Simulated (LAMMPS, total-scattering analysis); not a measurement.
# Bridging oxygens and Qⁿ classes in a 53 SiO₂ – 31 GeO₂ – 15 BeO glass

## Problem

The viscosity of a glass melt and the stiffness and thermal expansion of the glass depend on how well its tetrahedra are joined. For a mixed silicate–germanate glass with BeO, the linking of the Si and Ge tetrahedra can be estimated from the composition before any structure is known.

Consider 53 SiO₂ – 31 GeO₂ – 15 BeO (mol %), represented by a cell with the atom numbers below. Si and Ge are taken as network formers, each bound to four oxygens. Be is counted as a modifier, a convention that is examined at the end; "bridging" and "non-bridging" therefore refer to Si and Ge only. The same cell was melted and quenched in classical molecular dynamics with a fitted pair potential. Bonds were counted out to the first minimum of each pair function. The two oxygen shares in the table come from that simulation and are needed only in part (d).

| quantity | symbol | value | unit | origin |
| --- | --- | --- | --- | --- |
| atoms of Si in the cell | N_Si | 112 | – | from the composition of the simulated cell |
| atoms of Ge in the cell | N_Ge | 66 | – | from the composition of the simulated cell |
| atoms of O in the cell | N_O | 388 | – | from the composition of the simulated cell |
| share of free oxygens | f_0 | 0 | % | computed [1] |
| share of oxygens with three formers | f_3 | 1.0 | % | computed [1] |

[1] Computed: LAMMPS, classical molecular dynamics, Morse and Coulomb pair potential with partial charges (Pedone and co-workers, 2006).

(a) How many oxygens bridge two formers, and how many bridges does a tetrahedron have on average?

(b) What share of the tetrahedra has four bridges if the non-bridging oxygens are placed at random, and what share if they avoid each other?

(c) Does a count of constraints place the network above the rigidity threshold?

(d) Does the simulated glass bear out the counting, and which of the two distributions does it favour?

## Solution

### Bonds counted from both ends

The number of formers is

T = N_Si + N_Ge = 112 + 66 = 178

They hold 4T bonds to oxygen. Counted from the oxygen side, a bridging oxygen (BO) takes two of these bonds and a non-bridging oxygen (NBO) takes one:

N_BO + N_NBO = N_O

2N_BO + N_NBO = 4T

Subtracting the second equation from twice the first gives

N_NBO = 2N_O − 4T = 2 × 388 − 4 × 178 = 64

N_BO = 388 − 64 = 324

The non-bridging share of the oxygens is

f_NBO = 100 × 64/388 = 16.5 %

Neutrality requires N_O = 2T + N_Be, so N_NBO = 2N_Be. In this way of counting, each BeO creates two non-bridging oxygens, and without BeO there would be none.

Each non-bridging oxygen takes one corner of a tetrahedron out of the network:

NBO/T = 64/178 = 0.360

n̄ = 4 − 0.360 = 3.64

The weak point is the coordination number, because N_NBO is a small difference of two large numbers. Every extra bond held by a former removes one non-bridging oxygen. If one Ge in ten had five neighbours, about seven of the 64 would be lost. Germanium is known to take five or six neighbours in some modified germanate glasses, so this doubt is a real one here.

### Spread over the Qⁿ classes

A Qⁿ tetrahedron has n bridges. If each corner bridges independently with probability p, then

p = n̄/4 = 3.64/4 = 0.910

The classes follow the binomial law, and all four corners bridge with probability p⁴:

Q⁴(random) = 100 × 0.910⁴ = 68.6 %

If the non-bridging oxygens avoid each other, no tetrahedron has more than one of them. Only Q³ and Q⁴ occur, and the mean n̄ fixes their shares:

Q⁴(two-class) = 100 × (3.64 − 3) = 64.0 %

### Constraints and rigidity

An atom with r ≥ 2 bonds contributes r/2 stretching and 2r − 3 angular constraints. This gives 7 for a former and 2 for a bridging oxygen. A non-bridging oxygen has one bond and no angle, hence ½. Per atom of the network, with Be left out,

n_c = (7 × 178 + 2 × 324 + 64/2)/(178 + 388) = 3.40

The threshold is three, the number of degrees of freedom of an atom. The count lies above it, but only if every angle is held firmly. The angle at a bridging oxygen is soft in silica-like networks. Dropping that one constraint for each of the 324 bridging oxygens lowers n_c by about 0.57, to roughly 2.8, which is below the threshold. Constraints from Be–O bonds would act the other way. The count therefore does not settle whether the network is rigid.

### Oxygens with no former or with three

Allowing for free oxygens and for triclusters, which bind three formers, changes the bond count to

N₁ + 2N₀ − N₃ = 2N_O − 4T

where the subscript is the number of formers bound. As shares of all oxygens, with the simulated f₀ and f₃,

f₁′ = f_NBO − 2f₀ + f₃ = 16.5 − 2 × 0 + 1.0 = 17.5 %

This value no longer rests on composition alone.

| step | symbol | value | unit |
| --- | --- | --- | --- |
| network formers | T | 178.0 | – |
| non-bridging oxygens | N_NBO | 64.00 | – |
| share of the oxygens that are non-bridging | f_NBO | 16.5 | % |
| non-bridging oxygens a tetrahedron | NBO/T | 0.360 | – |
| mean number of bridges a tetrahedron | n̄ | 3.64 | – |
| probability that a corner bridges | p | 0.910 | – |
| share of Q4, random model | Q^4_rand | 68.6 | % |
| share of Q4, two-class model | Q^4_bin | 64.0 | % |
| constraints an atom of the network (formers and oxygens): 7 a tetrahedral atom, 2 a bridging, ½ a non-bridging oxygen | n_c | 3.40 | – |
| non-bridging share allowed for free oxygens and triclusters | f_1' | 17.5 | % |

### The simulated glass

Oxygens by number of formers bound, simulated glass (computed: LAMMPS, classical molecular dynamics, Morse and Coulomb pair potential with partial charges (Pedone and co-workers, 2006)):

| formers bound | share (%) |
| --- | --- |
| 0 | 0 |
| 1 | 17.0 |
| 2 | 82.0 |
| 3 or more | 1.00 |

Qⁿ classes over all tetrahedra, simulated glass (computed: LAMMPS, classical molecular dynamics, Morse and Coulomb pair potential with partial charges (Pedone and co-workers, 2006)):

| n | share (%) |
| --- | --- |
| 0 | 0 |
| 1 | 0.582 |
| 2 | 4.57 |
| 3 | 26.1 |
| 4 | 68.7 |

| quantity | this estimate | held against | unit | estimate less reference |
| --- | --- | --- | --- | --- |
| share of non-bridging oxygens | 16.5 | 17.0 (a) | % | −0.50 |
| the same with free oxygens and triclusters counted | 17.5 | 17.0 (a) | % | +0.50 |
| mean number of bridges | 3.64 | 3.63 (a) | – | +0.010 |
| share of Q4, random model | 68.6 | 68.7 (a) | % | −0.10 |
| share of Q4, two-class model | 64.0 | 68.7 (a) | % | −4.7 |

(a) Full calculation, as in [1].

The simulation bears out the counting. Since the bond count itself is exact bookkeeping, the comparison tests only its assumptions: four neighbours for each former, and no free oxygens or triclusters. The plain estimate of the non-bridging share is 0.50 percentage points low, and the estimate with triclusters is 0.50 points high. The bond count shows what remains: half a per cent of 388 oxygens is about two, so the simulated formers hold about two bonds more than 4T. Triclusters raise the non-bridging share and extra bonds lower it, so the plain count profits from a partial cancellation. The full calculation shows that the extra bonds sit on Ge: about 3 % of the Ge atoms have five neighbours, while every Si has four. The estimated mean number of bridges is 0.010 above the simulated one.

For the classes, the simulation favours random placement. Strict avoidance allows no Q¹ or Q², yet together these make up about 5 % of the simulated tetrahedra, about nine in the cell. Two non-bridging oxygens on one tetrahedron leave another tetrahedron fully bridged, which is why the two-class model puts Q⁴ 4.7 points too low.

The random model's Q⁴ agrees with the simulation, but the closeness of 0.10 points should not be read as precision. One tetrahedron is already more than half a point, and a shift of 0.01 in n̄ moves the estimate by about 0.8 points.

This is a test against a model glass, not a measurement. Simulated quenches are far faster than laboratory ones and tend to freeze in more disorder, so a real glass could be more ordered in its Qⁿ classes. Its Ge coordination could also differ from what the fitted potential gives.

### Beryllium as a network former

The treatment of Be as a modifier is a convention, and a doubtful one. Be is small and usually sits in a tetrahedron of oxygens, so an oxygen called non-bridging here may still link a Si or Ge tetrahedron to a Be one. The same bond count, with four-coordinated Be included among the formers, predicts a neighbouring quantity: the excess of oxygens shared by three tetrahedra over those bound to only one. If free oxygens and oxygens with four formers are absent, this excess is twice the number of Be atoms. In the simulated glass the excess is only about half as large, because most Be atoms there have three oxygen neighbours, not four. Yet every oxygen binds at least two atoms of Si, Ge or Be, so the oxygens called non-bridging here do link the formers to Be. Whether Be is also three-coordinated in a real glass, this simulation with a fitted potential cannot decide.

Measured cost of a run of the study that this comes from (LAMMPS, dynamics of 27596 steps in all, Be16Si56Ge33O194, 598 atoms): 64 s on 1 thread of Arm Neoverse V2, shared host.
